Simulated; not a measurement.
# One crystal, many levels of theory: CdF2 (fluorite (111) film, 3 layers)

Wanted: a ladder of band gaps for CdF2 (fluorite (111) film, 3 layers), cheapest first.

Program: an electronic-structure code. Level of theory: density functionals, hybrids and G0W0, plane waves, PAW. Results are calculated unless marked as measured.

## 1. The starting structure

The cell holds 9 atoms: 6 F and 3 Cd. Its edges and angles: a = 3.810 Å, b = 3.810 Å, c = 38.000 Å, α = 90.0°, β = 90.0°, γ = 120.0°. It derives from CdF2. Vacuum lies along c.

The structure was relaxed with LDA (ions only). The runs that relaxed it are not among those shown. The default PAW set here is soft_2. Its files were made with PBE. The Coulomb interaction is cut off across the vacuum.

## 2. LDA on the 6×6×1 mesh

Levels along a band path, at the cheap level, show where the edges lie and whether the meshes to come will hold them.

This step: DFT, LDA, plane waves, PAW.

Contents of input.yaml:

```yaml
crystal:
  lattice:
    - [3.809891337, 0.0, 0.0]
    - [-1.9049456685, 3.2994626835, 0.0]
    - [0.0, 0.0, 38.0]
  atoms:
    - { symbol: F, position: [0.6666666667, 0.3333333333, 0.5595581677] }
    - { symbol: Cd, position: [0.0, 0.0, 0.5787404475] }
    - { symbol: F, position: [0.3333333333, 0.6666666667, 0.5976911257] }
    - { symbol: F, position: [0.3333333333, 0.6666666667, 0.4807942624] }
    - { symbol: Cd, position: [0.6666666667, 0.3333333333, 0.5] }
    - { symbol: F, position: [0.0, 0.0, 0.5192057376] }
    - { symbol: F, position: [0.0, 0.0, 0.4023088743] }
    - { symbol: Cd, position: [0.3333333333, 0.6666666667, 0.4212595525] }
    - { symbol: F, position: [0.6666666667, 0.3333333333, 0.4404418323] }
  periodic: [true, true, false]
kpoints:
  mp_grid: { grid: [6, 6, 1] }
  band_path:
    path:
      - [0, 0, 0]
      - [0.5, 0, 0]
      - [0.3333333333333, 0.3333333333333, 0]
      - [0, 0, 0]
    npoints: 10
hamiltonian:
  xc: lda
scf:
  occupations: { method: fermi_dirac, width: 0.02 }
  n_extra_bands: 7
output:
  eigenvalues: true
  forces: true
  stress: true
  write_density: true
  write_potential: true
  elf: true
  volumetric_format: npy
```

Launch:

```bash
> dft run input.yaml --threads 8 --pin off --max-ram 17510MiB --backend cpu --events-out ev --progress --plain --runs-dir out
```

Numbers of over 12 decimals in the logs are rounded to 6 here.

The program printed:

```text
scf.n_extra_bands = 7 over 51 filled bands (N_el = 102.0): the run solves 58 bands
Engine: dft, aarch64-unknown-linux-gnu
Pseudopotentials: kind: paw
Pseudopotential: F, paw, valence charge 7, recommended cutoff 420 eV (normal), F.paw
Pseudopotential: Cd, paw, valence charge 20, recommended cutoff 420 eV (normal), Cd.paw
Functional definition: SPW92
  exchange = slater_x
  correlation = pw_c
Crystal: 9 atoms, lattice volume = 477.683 Å³
Basis set: ecut = 420 eV, 9343 PW (Γ)
Bands: 58, of which v1, the nominal top of the filled ones, is band 51 counted from 1 (50 counted from 0)
Symmetry: 12 space group operations
Space group: P-3m1 (ITA 164), of the structure as read, at distance tolerance 7.8e-5 Å
k-points: 7 of 36
Non-local potential: F, projectors of the file, l = 0: 2, l = 1: 2, l = 2: 1
Non-local potential: Cd, projectors of the file, l = 0: 3, l = 1: 2, l = 2: 2, l = 3: 1
PAW form: soft (Blöchl's): semilocal exchange-correlation on the pseudo side does not see the compensation charge
PAW frozen core: F, regenerated for the run's functional, and the local potential with it (the file was generated under x = pbe(κ = 0.804, μ = 0.219515), c = pbe(β = 0.066725))
PAW frozen core: Cd, regenerated for the run's functional, and the local potential with it (the file was generated under x = pbe(κ = 0.804, μ = 0.219515), c = pbe(β = 0.066725))
PAW one-centre angular grid: F, 110 points (default); XC on 64 Gauss nodes
PAW one-centre angular grid: Cd, 590 points (default); XC on 64 Gauss nodes
Initial density: superposition of atomic densities (neutral atoms: chi_scale 0, normalization atom), corrected by the library's trained network
Initial wavefunctions: pseudopotential atomic-orbital guess
Functional: x = slater, c = lda
SCF iter   1: F=—  HF=-29118.216558 eV  |F-HF|=—  |Δ(HF+E_count)|=         —  Δρ=1.10e-2  dr2=4.16e-1  ethr=1.77e-3  ⟨swp⟩=12.9  Hψ=2355  notcnv=0  defer=1
preconditioner: auto → Resta (q_TF=auto, 2.109 Å⁻¹)  ε∞=2.2  [insulator: Δε(μ)=2.866 eV  Ē_g=13.425 eV  σ=0.020 eV  W_gap=1.00  n_scr=90 (ndim 8)  ℏωp=15.0 eV  f_vac=0.747  D(μ)=0.00/eV (n_scr^D=0)  ε∞_Penn≈2.2  vacuum switching on, ρ_ref=1.3e-2 e/Å³]
SCF iter   2: F=—  HF=-29118.102230 eV  |F-HF|=—  |Δ(HF+E_count)|=   1.14e-1  Δρ=4.20e-3  dr2=3.43e-2  ethr=4.08e-4  ⟨swp⟩=3.4  Hψ=869  notcnv=0  defer=15
SCF iter   3: F=—  HF=-29118.090653 eV  |F-HF|=—  |Δ(HF+E_count)|=   1.16e-2  Δρ=1.13e-3  dr2=4.46e-3  ethr=3.37e-5  ⟨swp⟩=3.0  Hψ=933  notcnv=0  defer=15
SCF iter   4: F=—  HF=-29118.089607 eV  |F-HF|=—  |Δ(HF+E_count)|=   1.05e-3  Δρ=4.55e-4  dr2=5.12e-4  ethr=4.38e-6  ⟨swp⟩=3.6  Hψ=892  notcnv=0  defer=15
SCF iter   5: F=—  HF=-29118.089543 eV  |F-HF|=—  |Δ(HF+E_count)|=   6.36e-5  Δρ=2.05e-4  dr2=1.11e-4  ethr=5.02e-7  ⟨swp⟩=3.0  Hψ=805  notcnv=0  defer=15
SCF iter   6: F=—  HF=-29118.089532 eV  |F-HF|=—  |Δ(HF+E_count)|=   1.09e-5  Δρ=2.55e-5  dr2=2.40e-6  ethr=1.09e-7  ⟨swp⟩=3.1  Hψ=760  notcnv=0  defer=15
SCF iter   7: F=—  HF=-29118.089818 eV  |F-HF|=—  |Δ(HF+E_count)|=   2.86e-4  Δρ=1.93e-5  dr2=1.23e-6  ethr=2.35e-9  ⟨swp⟩=3.0  Hψ=859  notcnv=0  defer=15
SCF iter   8: F=-29118.089818 eV  HF=-29118.089818 eV  |F-HF|=8.84e-9  |Δ(HF+E_count)|=   5.36e-8  Δρ=3.45e-6  dr2=4.66e-8  ethr=9.80e-11  ⟨swp⟩=22.9  Hψ=4366  notcnv=0
SCF 1 converged in 8 iterations: F = -29118.089818 eV  dr2 = 4.66e-8
[...]
NSCF: frozen V_eff on 31 k-points
WARN: The output density's exchange-correlation potential varies sharply where the density is thin. Do not read a vacuum level from v_tot or v_xc, or from such a field of the output density. On a cell that repeats whose density bears no net charge and no dipole along the vacuum's axis use v_es (v_loc + v_h of the components); under efield.dipole_correction with no amplitude use v_es + v_field, which holds any externa [...]
SCF converged after 8 iterations
Free energy (F): -29118.089818 eV
Harris-Foulkes:  -29118.089818 eV  (|F-HF|=8.84e-9)
Internal energy: -29118.089818 eV  (E = F + TS)
E sigma→0 (E₀):  -29118.089818 eV
Fermi energy:    -6.764098 eV
--- Per-component energies (eV) ---
  E_band       = -2940.520048
  E_kinetic    = 2743.032085
  E_local      = -507131.562017  (includes V_loc(G=0)·N_el)
  E_nonlocal   = 587.626516
  E_hartree    = 252081.722690
  E_xc         = -988.541367
  E_vxc        = -1262.182628  (∫ρ·V_xc dr)
  E_paw        = -12976.098252  (= ΣΔE_a)
  E_vpaw       = -2040.853962  (= ΣTr[D̂ρ^β])
  E_aug_tail   = 0.012181  (compensation charges beyond the density's cutoff)
  E_ewald      = 236562.739130
  E_core_change = 2.979217  (= ΣΔE_core)
  E_smearing   = -0.000000  (= −TS)
  E_closure    = 0.000000  (closes the sum)
  Σ components = -29118.089818   (vs F -29118.089818, Δ=0.00e0)
--- Forces (eV/Å), atoms counted from 1 ---
  atom   1  F      0.00000000     0.00000000     0.00623363
  atom   2  Cd     0.00000000    -0.00000000    -0.01747687
  atom   3  F      0.00000000    -0.00000000     0.01006634
  atom   4  F      0.00000000     0.00000000    -0.00268679
  atom   5  Cd     0.00000000    -0.00000000     0.00000000
  atom   6  F     -0.00000000    -0.00000000     0.00268679
  atom   7  F     -0.00000000     0.00000000    -0.01006634
  atom   8  Cd     0.00000000     0.00000000     0.01747687
  atom   9  F      0.00000000    -0.00000000    -0.00623363
  max |Σ_I F_I| component: 3.47e-18 eV/Å
--- 2D stress c σ (N/m, compression-positive) ---
       -6.873420      -0.000000       0.000000
        0.000000      -6.873420       0.000000
        0.000000       0.000000       0.000000
  P = ½ c Tr σ = -6.8734 N/m
--- Band table (eV; the first three rows and the last of 7) ---
  k-point 0: bands = [... 47 lower, -8.6597, -8.6597, -8.6419, -8.6419, -5.2258, -4.4143, -2.7075, -0.4624 (-0.4637°), ... 3 higher]
  k-point 1: bands = [... 47 lower, -8.7307, -8.6694, -8.5930, -8.5758, -4.4120, -3.8168, -2.3334, -0.1171 (-0.1181°), ... 3 higher]
  k-point 2: bands = [... 47 lower, -8.6297, -8.6132, -8.4711, -8.4413, -2.7764, -2.4885, -1.4059, 0.7769 (0.7767°), ... 3 higher]
  k-point 6: bands = [... 47 lower, -8.7468, -8.5786, -8.5786, -8.3985, -1.3163, -1.3163, -0.5326, 1.7067, ... 3 higher]
  ° read free of the cell's end (the report's vacuum.weakly_bound_levels)
```

It took 6 s on 8 threads of Arm Neoverse V1, shared host; peak memory 1.4 GiB.

Numbers from this step:

| Item | Value |
| --- | --- |
| filled bands | 51 |
| gap | 3.123 eV |
| valence top at | k = (0.233, 0.233, 0.000) |
| conduction bottom at | Γ |
| least direct gap | 3.416 eV |
| cell height | 38 Å |
| thickness between outer atoms | 7.425 Å |
| ionisation potential (top face) | 8.348 eV |
| electron affinity (top face) | 5.225 eV |

The gap is indirect, with the least direct gap 0.29 eV higher.

## 3. LDA+SOC on the 6×6×1 mesh

The many-body steps leave out spin-orbit coupling, so its effect is taken from a two-component run, with twice the bands.

This step: DFT, LDA with spin-orbit coupling, plane waves, PAW.

input.yaml, the sections that differ from step 2:

```yaml
kpoints:
  mp_grid: { grid: [6, 6, 1] }
  band_path:
    path:
      - [0.0, 0.0, 0.0]
      - [0.5, 0.0, 0.0]
      - [0.3333333333, 0.3333333333, 0.0]
      - [0.2333333333, 0.2333333333, 0.0]
    npoints: 1
scf:
  occupations: { method: fixed }
  n_extra_bands: 14
magnetization:
  noncollinear: true
  spin_orbit: true
output:
  eigenvalues: true
  forces: true
  stress: true
# crystal, hamiltonian: as in step 2
```

The program printed:

```text
[...]
non-collinear run that drives no moment, with spin-orbit: no starting moment large enough to seed its density (crystal.atoms[].spin), no starting occupations that ask for one, no magnetisation constraint and no magnetic field, so the semilocal B_xc is pinned to zero
Crystal: 9 atoms, lattice volume = 477.683 Å³
Basis set: ecut = 420 eV, 9343 PW (Γ)
Bands: 116, of which v1, the nominal top of the filled ones, is band 102 counted from 1 (101 counted from 0)
Symmetry: 12 space group operations + 12 with time reversal
[...]
k-points: 7 of 36
Projection manifold: j_resolved (fully-relativistic pseudo-atomic orbitals)
[...]
atom   9  F      0.00000000    -0.00000000    -0.00604644
  max |Σ_I F_I| component: 4.05e-18 eV/Å
--- 2D stress c σ (N/m, compression-positive) ---
       -6.894109      -0.000000       0.000000
        0.000000      -6.894109       0.000000
        0.000000       0.000000       0.000000
  P = ½ c Tr σ = -6.8941 N/m
--- Band table (eV; the first three rows and the last of 7) ---
  k-point 0: bands = [... 98 lower, -8.5973, -8.5973, -8.5806, -8.5806, -5.2266, -5.2266, -4.4159, -4.4159, ... 10 higher]
  k-point 1: bands = [... 98 lower, -8.5730, -8.5730, -8.5595, -8.5595, -4.4134, -4.4134, -3.8185, -3.8185, ... 10 higher]
  k-point 2: bands = [... 98 lower, -8.4644, -8.4644, -8.4332, -8.4332, -2.7786, -2.7786, -2.4902, -2.4902, ... 10 higher]
  k-point 6: bands = [... 98 lower, -8.5653, -8.5653, -8.3929, -8.3929, -1.3206, -1.3206, -1.3147, -1.3147, ... 10 higher]
  ° read free of the cell's end (the report's vacuum.weakly_bound_levels)
  °? not known for the slab's own: over its row's bound_up_to_ev there, or no deeper under its free states than its continued_xc_part_ev in size
[key lines of the parts left out:]
SCF converged after 10 iterations
Magnetization: |M| = 0.0000 μB,  M = (+0.0000, +0.0000, +0.0000) μB
Free energy (F): -29125.888103 eV
Fermi energy:    -8.350005 eV
```

Elapsed: 30 s, on 8 threads; peak memory 3.8 GiB; 3.9 min of CPU time.

Numbers from this step:

```yaml
gap: 3.118 eV
valence_top_at: k = (0.233, 0.233, 0.000)
conduction_bottom_at: Γ
least_direct_gap: 3.354 eV
cell_height: 38 Å
thickness_between_outer_atoms: 7.425 Å
ionisation_potential_top_face: 8.344 eV
electron_affinity_top_face: 5.226 eV
```

The gap stands −0.01 eV against LDA.

## 4. HSE06 on the 6×6×1 mesh

The screened hybrid is the usual rung above semilocal functionals: a quarter of exact exchange, cut off beyond a few ångström.

This step: DFT, HSE06, plane waves, PAW.

Changes to input.yaml since step 3:

```diff
@@ -26,12 +26,7 @@
 hamiltonian:
-  xc: lda
+  xc: hse06
 scf:
   occupations: { method: fixed }
-  n_extra_bands: 14
-magnetization:
-  noncollinear: true
-  spin_orbit: true
+  n_extra_bands: 7
 output:
   eigenvalues: true
-  forces: true
-  stress: true
```

The program printed:

```text
[...]
davidson cushion auto → on  (no smearing: the cushion is to keep the highest requested band from converging to the state above it; pin scf.eigensolver.cushion to override)
Crystal: 9 atoms, lattice volume = 477.683 Å³
Basis set: ecut = 420 eV, 9343 PW (Γ)
Bands: 58, of which v1, the nominal top of the filled ones, is band 51 counted from 1 (50 counted from 0)
[... 1 set-up line as in the run before ...]
[...]
k-points: 7 of 36
[...]
k-point 0: bands = [... 47 lower, -9.6542, -9.6542, -9.6402, -9.6402, -3.8780, -3.1626, -1.4648, -0.0611, ... 3 higher]
  k-point 1: bands = [... 47 lower, -9.7293, -9.6537, -9.5633, -9.5501, -3.0983, -2.5559, -1.0500, 0.3139, ... 3 higher]
  k-point 2: bands = [... 47 lower, -9.6556, -9.5884, -9.4220, -9.3927, -1.4075, -1.1481, 0.0297, 1.3923, ... 3 higher]
  k-point 6: bands = [... 47 lower, -9.6978, -9.5968, -9.5968, -9.3588, 0.2190, 0.2190, 1.1864, 3.1145, ... 3 higher]
  the weakly bound empty levels are not read free of the cell's end (exact_exchange)
[key lines of the parts left out:]
Free energy (F): -29626.125447 eV
Fermi energy:    -9.311278 eV
```

Wall time 1.7 min (8 threads); peak memory 8.1 GiB.

Numbers from this step:

```yaml
gap: 5.431 eV
valence_top_at: k = (0.233, 0.233, 0.000)
conduction_bottom_at: Γ
least_direct_gap: 5.762 eV
ionisation_potential_top_face: 9.308 eV
electron_affinity_top_face: 3.878 eV
```

The gap stands +2.31 eV against LDA.

## 5. G0W0@LDA, 6×6×1 mesh, 568 empty bands, screening to 65 eV

G0W0 replaces the xc potential by the self-energy, built once from these orbitals. Only a window of levels is corrected, while the sums run over the empty bands that the input names.

This step: G0W0 on LDA, plane waves, PAW.

Changes to input.yaml since step 4:

```diff
@@ -18,15 +18,12 @@
   mp_grid: { grid: [6, 6, 1] }
-  band_path:
-    path:
-      - [0.0, 0.0, 0.0]
-      - [0.5, 0.0, 0.0]
-      - [0.3333333333, 0.3333333333, 0.0]
-      - [0.2333333333, 0.2333333333, 0.0]
-    npoints: 1
 hamiltonian:
-  xc: hse06
+  xc: lda
 scf:
   occupations: { method: fixed }
-  n_extra_bands: 7
-output:
-  eigenvalues: true
+  convergence: { dr2_threshold: 1.0e-10 }
+gw:
+  n_empty_bands: 568
+  ecut_chi: 65.0
+  qp_bands: [v3, c3]
+  qp_kpoints: band_edges
+  screening: { model: contour_deformation }
```

The program printed:

```text
[...]
Crystal: 9 atoms, lattice volume = 477.683 Å³
Basis set: ecut = 420 eV, 9343 PW (Γ)
Bands: 62, of which v1, the nominal top of the filled ones, is band 51 counted from 1 (50 counted from 0)
[... 1 set-up line as in the run before ...]
[...]
k-points: 7 of 36
[...]
6    50     -8.5784   -32.4910     5.8888   -24.9604  0.7577   -10.2795   -10.2201  root
     6    51     -8.3983   -33.6875     5.5126   -26.6024  0.7735   -10.0164    -9.9709  root
     6    52     -1.3162   -11.5838    -3.6301   -17.4455  0.8193     1.0181     0.9154  root ?
     6    53     -1.3162   -11.5838    -3.6301   -17.4455  0.8193     1.0181     0.9154  root ?
     6    54     -0.5323   -12.8523    -3.9605   -19.1506  0.8249     1.8969     1.8055  root
[key lines of the parts left out:]
SCF converged after 11 iterations
Free energy (F): -29118.089818 eV
Fermi energy:    -8.354596 eV
```

Elapsed: 5.7 min, on 8 threads; peak memory 7.6 GiB.

Numbers from this step:

```
bands summed                                 : 619
plane waves in the screening matrix          : 619
G0W0 gap on the mesh                         : 6.328 eV
k of the valence top                         : 0.1667, 0.3333, 0
k of the conduction bottom                   : 0, 0, 0
starting gap on the mesh                     : 3.129 eV
least direct G0W0 gap on the computed points : 6.739 eV
```

The gap on the mesh goes from 3.13 eV to 6.33 eV, a correction of +3.20 eV. Between the two edge states, bare exchange in place of the xc potential would open the gap by 11.96 eV, and correlation takes back 8.77 eV.

## 6. The ladder

Times are wall times on 8 threads of Arm Neoverse V1, shared host, good to a factor of about two. G0W0 rows are gaps on the mesh, lowered by the amount that the mesh misses the start's edges, a rough step that assumes the same correction there, and left as they are where G0W0 moved an edge. Each GW time includes its own self-consistent start, and the row with a band path holds that path's cost.

```tsv
level	mesh	empty bands, cutoff	gap (eV)	least direct gap (eV)	time
LDA	6×6×1	-	3.12	3.42	6 s
LDA+SOC	6×6×1	-	3.12	3.35	30 s
HSE06	6×6×1	-	5.43	5.76	1.7 min
G0W0@LDA	6×6×1	568, 65 eV	6.32	-	5.7 min
```

## 7. What came out

```json
{
  "LDA": "3.12 eV",
  "LDA+SOC": "3.12 eV",
  "HSE06": "5.43 eV",
  "G0W0@LDA": "6.32 eV (619 bands)",
  "how G0W0 is read": "gap on the mesh, lowered by the amount that the mesh misses the start's edges, a rough step that assumes the same correction there",
  "known limits": "not at the basis limit; coarse mesh for a sheet; d shell near the gap, gap tends to lie low; no spin-orbit coupling"
}
```

In words: No functional comes within 0.25 eV of G0W0@LDA. Of the functionals, HSE06 lies nearest G0W0@LDA (−0.89 eV), at 0.30 times its time. Spin-orbit coupling changes the LDA gap by −0.005 eV; only rows marked SOC hold it. Bands and cutoff are finite, so the gap is not at the basis limit. The miss can reach some tenths of an eV and take either sign; the mesh is an error of its own. In a film the band edges may be surface states, so its gap need not approach the bulk's. At these cutoffs the gaps of films stand short of the band limit, often by tenths of an eV, while the trend with thickness is less touched. The mesh in the plane is coarse for a sheet; gap and any exciton binding can still move on denser ones. A d shell, filled or nearly so, lies near the gap. One-shot GW converges very slowly in bands there, not always from below, and on a semilocal start the gap tends to come out low; starts rich in exact exchange can overshoot instead.

[Paths, hosts, dates, memory and timing lines, banners, echoed tables and standing remarks are left out of the program output.]

[Logs are printed without paths, hosts, clocks, repeated set-up lines and the standing remarks that a program may print on its own settings, such as how far it seeks lower states.]

[Runs of the session that timed out or met a known fault of the program may be left out.]

[Cells called generated may have been cut or substituted from an entry of the Crystallography Open Database or the Materials Project.]

[Hosts, paths, dates, database ids (printed as entryN), source tags and the programs' standing remarks are cut or masked in the printed files.]
